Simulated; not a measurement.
# Dielectric response of LiF (001) films, part 5 of 5

Aim: the electronic and static ε of rocksalt LiF (001) from films of several thicknesses in a field.

Plane-wave DFT, PBEsol, built-in PAW (set soft_1); PAW set soft_1 (the session's first sound run).

So far. Step 25 (Relaxing in the field, 16 atoms, units 8, field -0.05 …): The dipole is -0.0331 e·Å, and the gap on the mesh 6.846 eV. Step 26 (Response with the atoms relaxed, 16 atoms, units 8): The induced dipole is that of a conductor 14.77 Å thick.

**29. Varying the input: hamiltonian.xc = "rpbe"**

This step: plane-wave DFT, PBEsol, built-in PAW (set soft_1), but for the change named below.

System of this step: LiF (001), 3 units. The cell holds 6 atoms: 3 Li and 3 F. Its edges and angles: a = 2.850 Å, b = 2.850 Å, c = 22.030 Å, α = 90.0°, β = 90.0°, γ = 90.0°. It derives from LiF (rocksalt LiF). Vacuum lies along c.

A run with a changed input: it repeats the earlier run at 0.05 V/Å, 3 units with hamiltonian.xc from pbesol to rpbe.

input.yaml

```yaml
crystal:
  lattice:
    - [2.84964033, 0.0, 0.0]
    - [0.0, 2.84964033, 0.0]
    - [0.0, 0.0, 22.03]
  atoms:
    - { symbol: Li, position: [0.5, 0.5, 0.4115024626] }
    - { symbol: F, position: [0.0, 0.0, 0.4086632232] }
    - { symbol: Li, position: [0.0, 0.0, 0.5000000008] }
    - { symbol: F, position: [0.5, 0.5, 0.4999999987] }
    - { symbol: Li, position: [0.5, 0.5, 0.5884975398] }
    - { symbol: F, position: [0.0, 0.0, 0.5913367749] }
kpoints:
  mp_grid: { grid: [10, 10, 1] }
hamiltonian:
  xc: rpbe
  pseudopotentials: { kind: paw, paw: { folder: soft_1 } }
scf:
  occupations: { method: fixed }
  convergence: { dr2_threshold: 1.0e-10 }
efield:
  axis: 3
  dipole_correction: true
  ramp_position: 0.97
  ramp_width: 0.06
  amplitude: 0.05
output:
  write_potential: true
  write_density: true
  volumetric_format: npy
```

Run with:

```
$ dft run input.yaml --threads 4 --pin off --max-ram 8192MiB --backend cpu --events-out ev --progress --plain --runs-dir out
```

Numbers of over 12 decimals in the logs are rounded to 6 here.

Log:

```text
[...]
Crystal: 6 atoms, lattice volume = 178.894 Å³
Basis set: ecut = 420 eV, 3509 PW (Γ)
Bands: 21, of which v1, the nominal top of the filled ones, is band 15 counted from 1 (14 counted from 0)
Symmetry: 8 space group operations
k-points: 21 of 100
[...]
SCF iter   1: F=—  HF=-3059.181101 eV  |F-HF|=—  |Δ(HF+E_count)|=         —  Δρ=6.26e-2  dr2=7.46e0  ethr=3.10e-3  p=0.016 e·Å  D=1.64e-2 V/Å  ΔV_dip=-0.36 eV  dr2_dipole=1.20e-4  V_vac-E_F(+/−)=15.77/15.13 eV  ⟨swp⟩=5.5  Hψ=2024  notcnv=0  defer=81
[...]
SCF iter  12: F=-3056.520198 eV  HF=-3056.520198 eV  |F-HF|=2.82e-11  |Δ(HF+E_count)|=  5.48e-10  Δρ=1.36e-7  dr2=1.50e-11  ethr=1.00e-12  p=0.008 e·Å  D=7.74e-3 V/Å  ΔV_dip=-0.17 eV  dr2_dipole=1.09e-16  V_vac-E_F(+/−)=7.85/7.01 eV  ⟨swp⟩=9.5  Hψ=2398  notcnv=0
SCF 1 converged in 12 iterations: F = -3056.520198 eV  dr2 = 1.50e-11
[...]
SCF converged after 12 iterations
[...]
Free energy (F): -3056.520198 eV
[...]
Internal energy: -3056.520198 eV  (E = F + TS)
E sigma→0 (E₀):  -3056.520198 eV
Fermi energy:    -5.056327 eV
Dipole field:    D = 0.007744 V/Å  (p = 0.007655 e·Å, saw-weighted, corrected)
Work function:   not extracted (applied field tilts the vacuum); planar V_es + V_field profile in the machine report
[...]
--- Band table (eV; the first three rows and the last of 21) ---
  k-point 0: bands = [... 11 lower, -5.3884, -5.3884, -5.1790, -5.1790, 1.4238, 1.7095, 2.4926, 3.3397, ... 2 higher]
  k-point 1: bands = [... 11 lower, -5.3634, -5.3450, -5.2866, -5.1669, 1.6023, 1.8858, 2.6776, 3.5191, ... 2 higher]
  k-point 2: bands = [... 11 lower, -5.6040, -5.3050, -5.2982, -5.1367, 2.1264, 2.4050, 3.2290, 4.0536, ... 2 higher]
  k-point 20: bands = [... 11 lower, -6.3599, -6.3048, -5.5711, -5.4278, 9.0651, 9.2506, 9.7788, 9.7788, ... 2 higher]
```

Elapsed: 2.6 s, on 4 threads of Arm Neoverse V2, shared host; peak memory 0.38 GiB; 9.8 s of CPU time.

This step gave:

* gap on the k-mesh: 6.480 eV
* dipole along the normal: 0.007655 e·Å

```tsv
quantity	this run	earlier run	difference
dipole along the normal (e·Å)	0.007655	0.007759	-1.0e-4
gap on the k-mesh (eV)	6.480	6.786	-0.31
```

What moves beyond 0.01 in its unit (for the dipole 0.5 % and 5e-5 e·Å): gap on the k-mesh (-0.306 eV) and dipole along the normal (-0.000104 e·Å).

**30. Varying the input**

Another changed input: it repeats the earlier run at 0.05 V/Å, 3 units with kpoints.mp_grid.shift to [0.5, 0.5, 0.0], magnetization to spin_polarized: true, scf.occupations.method from fixed to cold and scf.occupations.width to 0.005.

input.yaml

```yaml
crystal:
  lattice:
    - [2.84964033, 0.0, 0.0]
    - [0.0, 2.84964033, 0.0]
    - [0.0, 0.0, 22.03]
  atoms:
    - { symbol: Li, position: [0.5, 0.5, 0.4115024626], spin: 0.2 }
    - { symbol: F, position: [0.0, 0.0, 0.4086632232], spin: 0.2 }
    - { symbol: Li, position: [0.0, 0.0, 0.5000000008], spin: 0.2 }
    - { symbol: F, position: [0.5, 0.5, 0.4999999987], spin: 0.2 }
    - { symbol: Li, position: [0.5, 0.5, 0.5884975398], spin: 0.2 }
    - { symbol: F, position: [0.0, 0.0, 0.5913367749], spin: 0.2 }
kpoints:
  mp_grid: { grid: [10, 10, 1], shift: [0.5, 0.5, 0.0] }
hamiltonian:
  xc: pbesol
  pseudopotentials: { kind: paw, paw: { folder: soft_1 }, xc_functional: pbe }
scf:
  occupations: { method: cold, width: 0.005 }
  convergence: { dr2_threshold: 1.0e-10 }
efield:
  axis: 3
  dipole_correction: true
  ramp_position: 0.97
  ramp_width: 0.06
  amplitude: 0.05
output:
  write_potential: true
  write_density: true
  volumetric_format: npy
magnetization:
  spin_polarized: true
```

Log:

```text
[...]
Crystal: 6 atoms, lattice volume = 178.894 Å³
Basis set: ecut = 420 eV, 3509 PW (Γ)
Bands: 22, of which v1, the nominal top of the filled ones, is band 15 counted from 1 (14 counted from 0)
Symmetry: 8 space group operations
k-points: 15 of 100
[...]
Starting moments: Σ|m| = 1.2 μB on 6 of 6 sites
[...]
SCF iter   1: F=—  HF=-3021.393111 eV  |F-HF|=—  |Δ(HF+E_count)|=         —  Δρ=3.84e-2 (↑2.39e-2 ↓3.84e-2)  dr2=6.42e0  dr2_m=3.86e-1  M=0.000 μB ∫|m|=0.068 μB  β_m=0.30  ethr=3.10e-3  p=0.016 e·Å  D=1.64e-2 V/Å  ΔV_dip=-0.36 eV  dr2_dipole=1.21e-4  V_vac-E_F(+/−)=10.66/10.02 eV  ⟨swp⟩=10.5  Hψ=4616  notcnv=0
[...]
SCF iter   7: F=—  HF=-3019.309374 eV  |F-HF|=—  |Δ(HF+E_count)|=   2.52e-3  S|Δr|=    0.00e0  Δρ=2.06e-3 (↑1.94e-3 ↓2.06e-3)  dr2=3.82e-5  dr2_m=6.54e-3  M=0.000 μB ∫|m|=0.015 μB  β_m=0.30  ethr=3.00e-7  p=0.008 e·Å  D=7.85e-3 V/Å  ΔV_dip=-0.17 eV  dr2_dipole=9.68e-15  V_vac-E_F(+/−)=4.60/3.77 eV  ⟨swp⟩=3.8  Hψ=1446  notcnv=0  defer=57
[...]
spin-set hold released at iteration 7 (site moments contracting): the magnetisation degrees of freedom join the quasi-Newton model from the next iteration; the mixer history was flushed
SCF iter   8: F=—  HF=-3019.310604 eV  |F-HF|=—  |Δ(HF+E_count)|=   1.23e-3  S|Δr|=    0.00e0  Δρ=1.44e-3 (↑1.43e-3 ↓1.44e-3)  dr2=1.46e-6  dr2_m=3.36e-3  M=0.000 μB ∫|m|=0.011 μB  β_m=0.30  ethr=1.27e-7  p=0.008 e·Å  D=7.85e-3 V/Å  ΔV_dip=-0.17 eV  dr2_dipole=8.56e-12  V_vac-E_F(+/−)=4.60/3.77 eV  ⟨swp⟩=2.2  Hψ=1160  notcnv=0  defer=55  κ⁻¹=1.0e0(r=1)
[...]
SCF iter  15: F=-3019.311895 eV  HF=-3019.311895 eV  |F-HF|=4.82e-11  |Δ(HF+E_count)|=  3.84e-10  S|Δr|=    0.00e0  Δρ=9.31e-8 (↑8.01e-8 ↓9.31e-8)  dr2=1.20e-11  dr2_m=5.14e-12  M=0.000 μB ∫|m|=0.000 μB  ethr=1.00e-12  p=0.008 e·Å  D=7.85e-3 V/Å  ΔV_dip=-0.17 eV  dr2_dipole=2.21e-15  V_vac-E_F(+/−)=4.60/3.77 eV  ⟨swp⟩=1.0  Hψ=1831  notcnv=0
SCF 1 converged in 15 iterations: F = -3019.311895 eV  dr2 = 1.20e-11
[...]
WARN: the starting moments were not kept: the SCF closed with an absolute magnetisation of 1.1e-6 μB, where they sum to 1.2 μB in size (6 sites). That is at most 0.1 of that sum. Measured as dr2_m measures the in/out step, that magnetisation stands 2.6e-13 eV from none, at or under the dr2_threshold of 1.0e-10 eV: it is no larger than a step whose dr2_m would equal this threshold. The system may hold no moment; this  [...]
[...]
this state was not tested for a lower state beside it, because cold or Methfessel-Paxton smearing, or corrected tetrahedra, fill the levels in a way that the test cannot read (fill_not_monotonic; see scf.lower_state_search)
SCF converged after 15 iterations
Magnetization: 0.0000 μB (15.0000 up, 15.0000 down)
Absolute magnetization: 0.0000 μB (∫|ρ↑−ρ↓|, with the PAW one-centre terms)
[...]
Per-site moments (μB) at R_I (Å): [(6.6115966199730885e-9, 0.804210), (4.980853453131077e-8, 0.830012), (1.0427035983118079e-8, 0.830012), (-9.375441384164198e-8, 0.804210), (6.651652590221491e-9, 0.804210), (5.084352242865725e-8, 0.830012)]
Free energy (F): -3019.311895 eV
[...]
Internal energy: -3019.311895 eV  (E = F + TS)
E sigma→0 (E₀):  -3019.311895 eV
Fermi energy:    -1.838713 eV
Step filling:    the computed levels leave a gap of 6.9248 eV = 1385.0 smearing widths at the electron count; against every level under it full and every level over it empty, smearing changes F+E_penalty+E_count by +0.00e0 meV and its σ→0 estimate by +0.00e0 meV
Dipole field:    D = 0.007848 V/Å  (p = 0.007759 e·Å, saw-weighted, corrected)
Work function:   not extracted (applied field tilts the vacuum); planar V_es + V_field profile in the machine report
[...]
--- Band table (eV; the first three rows and the last of 30) ---
  k-point 0 ↑: bands = [... 11 lower, -5.6382, -5.4938, -5.4122, -5.4076, 1.6201, 1.9054, 2.5581, 3.3939, ... 3 higher]
  k-point 1 ↑: bands = [... 11 lower, -5.6883, -5.6294, -5.4374, -5.3854, 1.9761, 2.2555, 2.9279, 3.7491, ... 3 higher]
  k-point 2 ↑: bands = [... 11 lower, -5.7669, -5.5993, -5.4515, -5.3565, 2.6628, 2.9338, 3.6589, 4.4484, ... 3 higher]
  k-point 14 ↓: bands = [... 11 lower, -6.5664, -6.4853, -5.7919, -5.6268, 8.2493, 8.4569, 8.9245, 9.1950, ... 3 higher]
```

Run time: 5 s. Hardware: 4 threads; peak memory 0.44 GiB.

Numbers from this step:

```yaml
gap_on_the_k_mesh: 6.925 eV
dipole_along_the_normal: 0.007759 e·Å
```

```tsv
quantity	this run	earlier run	difference
dipole along the normal (e·Å)	0.007759	0.007759	1.3e-7
gap on the k-mesh (eV)	6.925	6.786	0.14
```

What moves beyond 0.01 in its unit (for the dipole 0.5 % and 5e-5 e·Å): gap on the k-mesh (+0.139 eV).

**31. What came out**

```json
{
  "electronic ε from the thickness series": "2.08",
  "static ε from the thickness series": "8.61",
  "local electronic ε, middle of 8 units": "2.08"
}
```

**Reading.** The films give an electronic ε of 2.08 and a static ε of 8.61. The slope of the series and the field inside the thickest film give 2.08 and 2.08, in agreement. Ions raise ε from 2.08 to 8.61. The in-plane lattice constants are held at typed bulk values. Semilocal functionals tend to overestimate the electronic ε a little.

[Logs are printed without paths, hosts, clocks, repeated set-up lines and the standing remarks that a program may print on its own settings, such as how far it seeks lower states.]

[Hosts, paths, dates, database ids (printed as entryN), source tags and the programs' standing remarks are cut or masked in the printed files.]

[Maps of the electrostatic potential energy from the program leave out the sawtooth potential of an applied field or a dipole correction, so their vacuum need not be flat; planar profiles and work functions include it.]
